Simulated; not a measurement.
# ZnBr2 (model cell, started as rutile): a soft mode frozen in

Wanted: the energy along a soft mode of ZnBr2 (model cell, started as rutile) and the structure at the end.

Calculated with an electronic-structure code; DFT PBEsol, scalar-relativistic, plane waves, PAW.

Report form: the programs' logs are mostly left out.

The structure was built from a prototype and need not be the compound's stable phase.

## 1. Starting point

The structure is tetragonal, space group P4_2/mnm (No. 136). The conventional cell has a = 6.378 Å, b = 6.378 Å, c = 3.710 Å, α = 90.00°, β = 90.00°, γ = 90.00°. Zn has 6 Br at 2.52 to 2.80 Å nearest. Br has 3 Zn at 2.52 to 2.80 Å nearest. Farther neighbours and most contacts between anions are not listed.

## 2. The dispersion

The cell comes from relaxations at this level that are not shown. The mesh has a single point along some directions, so zone-edge points there are not solved. Linear response on a 1×1×2 q mesh gives force constants as far as a supercell of that size would.

Input file input.yaml:

```yaml
crystal:
  lattice:
    - [6.3778174714, 0.0, 0.0]
    - [0.0, 6.3778174714, 0.0]
    - [0.0, 0.0, 3.7095408363]
  atoms:
    - { symbol: Zn, position: [0.0, 0.0, 0.0] }
    - { symbol: Zn, position: [0.5, 0.5, 0.5] }
    - { symbol: Br, position: [0.3103537835, 0.3103537835, 0.0] }
    - { symbol: Br, position: [0.6896462165, 0.6896462165, 0.0] }
    - { symbol: Br, position: [0.8103537835, 0.1896462165, 0.5] }
    - { symbol: Br, position: [0.1896462165, 0.8103537835, 0.5] }
kpoints:
  mp_grid: { grid: [4, 4, 6] }
hamiltonian:
  xc: pbesol
scf:
  occupations: { method: fixed }
output:
  eigenvalues: true
phonons:
  method: dfpt
  dielectric: true
  rigid_motions: translations
  raman: true
  qmesh: [1, 1, 2]
  temperatures: { t_max: 1000, t_step: 50 }
  qpath:
    path:
      - [[0.0, 0.0, 0.0], [0.0, 0.5, 0.0], [0.5, 0.5, 0.0], [0.0, 0.0, 0.0], [0.0, 0.0, 0.5], [0.0, 0.5, 0.5], [0.5, 0.5, 0.5], [0.0, 0.0, 0.5]]
      - [[0.0, 0.5, 0.0], [0.0, 0.5, 0.5]]
      - [[0.5, 0.5, 0.0], [0.5, 0.5, 0.5]]
    npoints: 10
```

Launch:

```sh
$ dft run input.yaml --threads 8 --pin off --max-ram 14336MiB --backend cpu --events-out ev --progress --plain --runs-dir out
```

The job ended after 3.2 min (8 threads of Intel Xeon 6975P-C (Granite Rapids), shared host; peak memory 3.6 GiB; 20 min of CPU time).

This step gave:

* gap on the k-mesh: 1.788 eV
* volume per atom: 25.15 Å³
* sum-rule residual before enforcement: 3.61e-5 eV/Å²
* miss of the charge sum rule: 0.006474 e
* estimated error of the dielectric tensor: 0.02650
* estimated error of the Born charges: 0.03295 e
* point group: 4/mmm
* highest optical mode at the zone centre (no LO-TO term): 194.9 cm⁻¹
* lowest optical zone-centre mode: -46.08 cm⁻¹
* mean high-frequency dielectric constant: 5.016
* largest Born charge (third of the trace): 2.703 e
* top of the zone-centre spectrum with the field: 223.0 cm⁻¹
* lowest mode on the q mesh (acoustic modes at Γ apart): -51.01 cm⁻¹
* highest frequency at a solved wavevector (no LO-TO term at Γ): 205.3 cm⁻¹

Frequencies (cm⁻¹) solved at each irreducible wavevector; negative means imaginary. Frequencies by wavevector, by row:

```csv
q in reciprocal lattice units,star,mode 1,mode 2,mode 3,mode 4,mode 16,mode 17,mode 18
0 0 0,1,-46.1,-46.1,-3.4,0,187.3,194.9,194.9
0 0 -0.5,1,-51,-51,50,50,173.5,205.3,205.3
```

Symmetry leaves 2 wavevectors to solve. The lowest mode among them, the acoustic zeros apart, lies at q = (0, 0, -0.5) and is imaginary, 51.0i cm⁻¹, so the energy falls along it.

The log warns of the k mesh: “the force constants stand on the 4×4×6 k-mesh, whose period is 9.90 times the interband length at k = (0.0000, 0.0000, 0.0000), direct gap 1.788 eV, under 14: take them and everything formed from them as unconverged”.

## 3. The mode frozen in, largest atomic shift 0 Å

The mode followed lies at Γ with frequency 46.1i cm⁻¹ and is 2-fold degenerate, one of the unstable modes though not the softest. At small amplitude the distorted cell has space group no. 31 by a symmetry search on the positions. The undistorted cell that holds it gives the zero of energy on the same k mesh.

input.yaml, the sections that differ from step 2:

```yaml
scf:
  occupations: { method: gaussian, width: 0.02 }
output:
  forces: true
  stress: true
  eigenvalues: true
# crystal, kpoints, hamiltonian: as in step 2
# phonons: removed
```

Wall time 1.3 s (8 threads); peak memory 0.63 GiB.

Numbers from this step:

| Property | Result |
| --- | --- |
| pressure | 2.17e-4 GPa |
| energy from the undistorted cell | 0 meV/atom |

At this level the gap is 1.79 eV on the k-mesh of the self-consistent run, which can miss the band edges.

## 4. The mode frozen in, largest atomic shift 0.22 Å

The atoms are moved along the unstable eigenvector, the largest shift by 0.22 Å, with the cell fixed.

input.yaml, the sections that differ from step 3:

```yaml
crystal:
  lattice:
    - [6.3778174714, 0.0, 0.0]
    - [0.0, 6.3778174714, 0.0]
    - [0.0, 0.0, 3.7095408363]
  atoms:
    - { symbol: Zn, position: [-0.0276978461, -0.0205597643, 0.0] }
    - { symbol: Zn, position: [0.4723021539, 0.5205597643, 0.5] }
    - { symbol: Br, position: [0.3216854138, 0.3081626791, 0.0] }
    - { symbol: Br, position: [0.7009778469, 0.6874551122, 0.0] }
    - { symbol: Br, position: [0.8216854138, 0.1918373209, 0.5] }
    - { symbol: Br, position: [0.2009778469, 0.8125448878, 0.5] }
# kpoints, hamiltonian, scf, output: as in step 3
```

It took 2.4 s on 8 threads; peak memory 0.57 GiB; 13 s of CPU time.

Numbers from this step:

```
pressure                         : 0.3140 GPa
gap on the k-mesh                : 1.814 eV
energy from the undistorted cell : -2.556 meV/atom
```

The energy, extrapolated to zero smearing, is -2.56 meV/atom against the undistorted cell.

The run ends at a pressure of 0.31 GPa, with forces up to 0.16 eV/Å.

## 5. Energy along the mode, all amplitudes (two of the runs are shown above)

An imaginary frequency means negative curvature, so the energy should fall and then rise again as anharmonic terms take over.

This step gave:

```yaml
depth_at_the_lowest_point_sampled: 2.556 meV/atom
largest_atomic_shift_at_that_point: 0.22 Å
```

Energy from the parent against largest atomic shift:

```csv
largest atomic shift (Å),energy from the parent (meV/atom)
0.000,0
0.040,-0.171
0.080,-0.648
0.140,-1.69
0.220,-2.56
0.320,1.34
0.450,29.7
```

Displacement at unit largest shift by atom:

```csv
atom,x (Å),y (Å),z (Å),size
Zn1,-0.80,-0.60,0.00,1.00
Zn2,-0.80,0.60,0.00,1.00
Br3,0.33,-0.06,0.00,0.34
Br4,0.33,-0.06,0.00,0.34
Br5,0.33,0.06,0.00,0.34
Br6,0.33,0.06,0.00,0.34
```

The lowest of the steps tried is at 0.22 Å, 2.56 meV/atom below the parent; the bottom of the well need not coincide with a step.

## 6. Relaxing from the distorted cell

Starting from the lowest point found, all atoms and the cell are let go, so that strain and other modes of the same symmetry can join in.

Edit input.yaml of step 4 so:

```diff
@@ -17,3 +17,3 @@
 scf:
-  occupations: { method: gaussian, width: 0.02 }
+  occupations: { method: fixed }
 output:
@@ -22 +22,6 @@
   eigenvalues: true
+relax:
+  adjacent_minimum: "off"
+  f_tol: 0.002
+  max_steps: 120
+  cell: { stress_tol: 0.03 }
```

Run time: 40 s. Hardware: 8 threads; peak memory 0.68 GiB.

Step by step:

```csv
step,energy less that of the first step (eV),largest force component (eV/Å),pressure (GPa),volume (Å³)
1,0.0000,0.1444,0.31,150.89
2,-0.0130,0.0816,-0.01,154.23
3,-0.0239,0.1020,-0.16,156.06
4,-0.0766,0.1496,0.22,160.36
5,-0.1022,0.2291,0.45,162.75
6,-0.1076,0.4138,-0.38,163.04
7,-0.1347,0.0262,-0.11,161.40
8,-0.1356,0.0193,0.05,160.42
9,-0.1353,0.0297,0.00,159.74
10,-0.1359,0.0024,-0.01,160.20
11,-0.1359,0.0015,0.00,160.12
12*,-0.1405,0.0010,0.03,160.12
13,-0.1408,0.0013,0.01,160.75
14,-0.1407,0.0011,0.00,161.42
15*,-0.1411,0.0011,0.00,161.42
```

Relaxation steps marked * repeat the geometry before them on a plane-wave basis chosen anew for their cell, so energy and pressure can jump there. Relaxation step 9 was tried and not accepted.

Forces are held to the 4 operations that the run works with; a distortion that breaks them can't arise in this run.

```csv
cell as run,before,after,change
a (Å),6.378,6.171,-3.2 %
b (Å),6.378,7.201,+12.9 %
c (Å),3.710,3.632,-2.1 %
volume (Å³/atom),25.15,26.90,+7.0 %
```

The atoms that moved most (Å, as changes of fractional coordinates times the final cell):

```csv
atom,dx,dy,dz,length
Br5,-0.137,-0.468,0.000,0.487
Br3,-0.137,0.468,0.000,0.487
Br4,0.302,-0.353,0.000,0.464
Br6,0.302,0.353,0.000,0.464
Zn2,-0.165,0.317,0.000,0.357
Zn1,-0.165,-0.317,0.000,0.357
```

Final coordinates:

```xyz
6
Lattice="6.1713 0.0000 0.0000 0.0000 7.2007 0.0000 0.0000 0.0000 3.6324" Properties=species:S:1:pos:R:3 pbc="T T T"
Zn   -0.3358   -0.4647    0.0000
Zn    2.7498    4.0650    1.8162
Br    1.8480    2.6866    0.0000
Br    4.6280    4.5976    0.0000
Br    4.9337    0.9138    1.8162
Br    1.5424    6.2035    1.8162
```

Numbers from this step:

| Property | Result |
| --- | --- |
| pressure | 0.002752 GPa |
| gap on the k-mesh | 2.531 eV |
| volume per atom | 26.90 Å³ |

The distorted start has space group Pmn2_1; the relaxation ends in Pmn2_1.

## 7. Modes of the new phase

A relaxed structure may still be a saddle point, so its zone-centre modes are computed. The response to a homogeneous field gives the Born charges and the dielectric tensor, and its change with displacement the Raman tensors.

Input file input.yaml:

```yaml
crystal:
  lattice:
    - [6.1712977891, 0.0, 0.0]
    - [0.0, 7.2007180118, 0.0]
    - [0.0, 0.0, 3.6324093567]
  atoms:
    - { symbol: Zn, position: [-0.0544185754, -0.0645284854, 0.0] }
    - { symbol: Zn, position: [0.4455814246, 0.5645284854, 0.5] }
    - { symbol: Br, position: [0.2994539902, 0.3731001867, 0.0] }
    - { symbol: Br, position: [0.7499299998, 0.638485532, 0.0] }
    - { symbol: Br, position: [0.7994539902, 0.1268998133, 0.5] }
    - { symbol: Br, position: [0.2499299998, 0.861514468, 0.5] }
kpoints:
  mp_grid: { grid: [4, 4, 6] }
hamiltonian:
  xc: pbesol
scf:
  occupations: { method: fixed }
output:
  eigenvalues: true
phonons:
  method: dfpt
  dielectric: true
  rigid_motions: translations
  raman: true
```

Run time: 3.3 min. Hardware: 8 threads; peak memory 3.3 GiB; 21 min of CPU time.

This step gave:

| Item | Value |
| --- | --- |
| sum-rule residual before enforcement | 1.51e-4 eV/Å² |
| miss of the charge sum rule | 0.004495 e |
| estimated error of the dielectric tensor | 0.02245 |
| estimated error of the Born charges | 0.02769 e |
| point group | mm2 |
| highest optical mode at the zone centre (no LO-TO term) | 219.5 cm⁻¹ |
| lowest optical zone-centre mode | -15.34 cm⁻¹ |
| mean high-frequency dielectric constant | 4.225 |
| largest Born charge (third of the trace) | 2.261 e |
| top of the zone-centre spectrum with the field | 226.4 cm⁻¹ |

Without the LO-TO term. Patterns of degenerate modes are one choice out of their space. The modes at Γ (shares of kinetic energy by element, %) (negative means imaginary):

```csv
mode,frequency (cm⁻¹),symmetry,Zn %,Br %
1,-15.3,A2,39,61
2,0.0,acoustic,29,71
3,0.0,acoustic,29,71
4,0.0,acoustic,29,71
5,42.9,A1,10,90
6,44.7,B1,9,91
7,61.9,B2,15,85
8,71.8,A2,7,93
9,74.0,A1,55,45
10,82.4,B2,15,85
11,113.4,A1,29,71
12,149.8,B2,58,42
13,159.4,A1,21,79
14,163.1,B1,62,38
15,164.4,A2,55,45
16,191.9,B2,43,57
17,197.6,B2,39,61
18,219.5,A1,56,44
```

Displacements in mode 1 (-15.3 cm⁻¹), the largest set to 1:
```
Zn1  0.00  0.00  0.90
Zn2  0.00  0.00 -0.90
Br3  0.00  0.00 -1.00
Br4  0.00  0.00  0.25
Br5  0.00  0.00  1.00
Br6  0.00  0.00 -0.25
```

Displacements in mode 7 (61.9 cm⁻¹), the largest set to 1:
```
Zn1 -0.42  0.30  0.00
Zn2  0.42  0.30  0.00
Br3  1.00 -0.21  0.00
Br4  0.43 -0.04  0.00
Br5 -1.00 -0.21  0.00
Br6 -0.43 -0.04  0.00
```

Optical modes at the zone centre, without and with the macroscopic field of the longitudinal modes; each column is sorted by frequency, so a row need not hold one and the same mode. Modes with and without the field, by row:

```csv
rank among optical modes,no field (cm⁻¹),"q along (1, 0, 0) (cm⁻¹)","q along (0, 1, 0) (cm⁻¹)","q along (0, 0, 1) (cm⁻¹)"
1,-15.3,-15.3,-15.3,-15.3
2,42.9,43.2,42.9,42.9
3,44.7,44.7,44.7,56.3
4,61.9,61.9,62.9,61.9
5,71.8,71.8,71.8,71.8
6,74,82.4,74,74
7,82.4,98.6,82.5,82.4
8,113.4,113.4,113.4,113.4
9,149.8,149.8,150,149.8
10,159.4,163.1,159.4,159.4
11,163.1,164.4,163.1,164.4
12,164.4,191,164.4,191.9
13,191.9,191.9,194.3,197.6
14,197.6,197.6,219.5,217.1
15,219.5,219.8,226.4,219.5
```

Born charge (rows field, columns displacement) (e), principal values of the symmetric part by kind of site:

```csv
atom,atoms with these values,low,middle,high,mean
Zn1,2,1.91,2.12,2.75,2.26
Br3,2,-1.46,-1.17,-0.57,-1.07
Br4,2,-1.77,-1.29,-0.52,-1.19
```

In full for Zn1:

```
 2.10  0.35  0.00
-0.23  1.93  0.00
 0.00  0.00  2.75
```

High-frequency dielectric tensor:

```
4.15 0.00 0.00
0.00 3.94 0.00
0.00 0.00 4.59
```

Transverse modes; imaginary modes are left out. Infrared lines, with heights relative to the strongest:

```csv
position (cm⁻¹),relative intensity
43,0.3
45,11
62,0.8
72,0.0
74,31
82,0.1
113,0.0
150,0.5
159,40
163,100
164,0.0
192,26
198,31
220,0.3
```

Activity x (w_L - w)^4 (n + 1)/w, 532 nm, 300 K; imaginary modes are left out; modes without the macroscopic field alone. Raman lines, with heights relative to the strongest:

```csv
position (cm⁻¹),relative intensity
43,58
45,75
62,32
72,8.2
74,9.2
82,13
113,100
150,1.4
159,29
163,1.2
164,1.4
192,4.7
198,2.2
220,24
```

Before it was imposed, the acoustic sum rule was missed by 1.5e-4 eV/Å² and the charge sum rule by 0.0045 e. Small misses are needed for a sound result but don't prove that mesh and cutoff are converged. The lowest optical mode is imaginary, 15.3i cm⁻¹, so the energy falls along it.

The log warns of the k mesh: “the force constants stand on the 4×4×6 k-mesh, whose period is 10.93 times the interband length at k = (0.0000, 0.0000, 0.0000), direct gap 2.610 eV, under 14: take them and everything formed from them as unconverged”.

## 8. Summary of results

```yaml
unstable_mode_of_the_parent: q = (0, 0, 0), 46i cm⁻¹
depth_at_the_lowest_point_sampled: 2.56 meV/atom
largest_atomic_shift_at_that_point: 0.22 Å
space_group_reached_within_0p01_a: Pmn2_1
energy_gained_over_the_parent_first_relaxation_on_the_mesh_of_the_frozen_mode: 26.1 meV/atom
volume_per_atom_phase_reached: 26.9 Å³
gap_on_the_k_mesh_phase_reached: 2.53 eV
lowest_optical_zone_centre_mode_phase_reached: -15.3 cm⁻¹
highest_optical_mode_at_the_zone_centre_no_lo_to_term_phase_reached: 219 cm⁻¹
```

Along this mode the structure falls into Pmn2_1, 26.1 meV/atom below the parent. At the parent's cell the well is 2.556 meV/atom deep on the steps tried, with its lowest point at a shift of 0.22 Å. Relaxing atoms and cell changes the gain by +23.52 meV/atom against the lowest step (energies at zero smearing). Most of the total comes from this relaxation. The new phase still has an imaginary mode at the zone centre of its cell, so it is a saddle point on the way to a lower structure. Of the 6 patterns followed to their end from this parent, this one reaches the lowest energy. Each path keeps the symmetry of its pattern, so a lower phase may lie along a pattern not tried. With the field response the log warns that the k mesh is coarse for the force constants too, so the frequencies may not be converged. The q mesh is too sparse to interpolate, so only the solved wavevectors are given. The program warns that the interpolation holds no quadrupole term, so branches close to Γ can be off in this crystal. The starting cell was built on a prototype and not taken from a measurement, so the phase need not exist.

[Logs are printed without paths, hosts, clocks, repeated set-up lines and the standing remarks that a program may print on its own settings, such as how far it seeks lower states.]

[Hosts, paths, dates, database ids (printed as entryN), source tags and the programs' standing remarks are cut or masked in the printed files.]
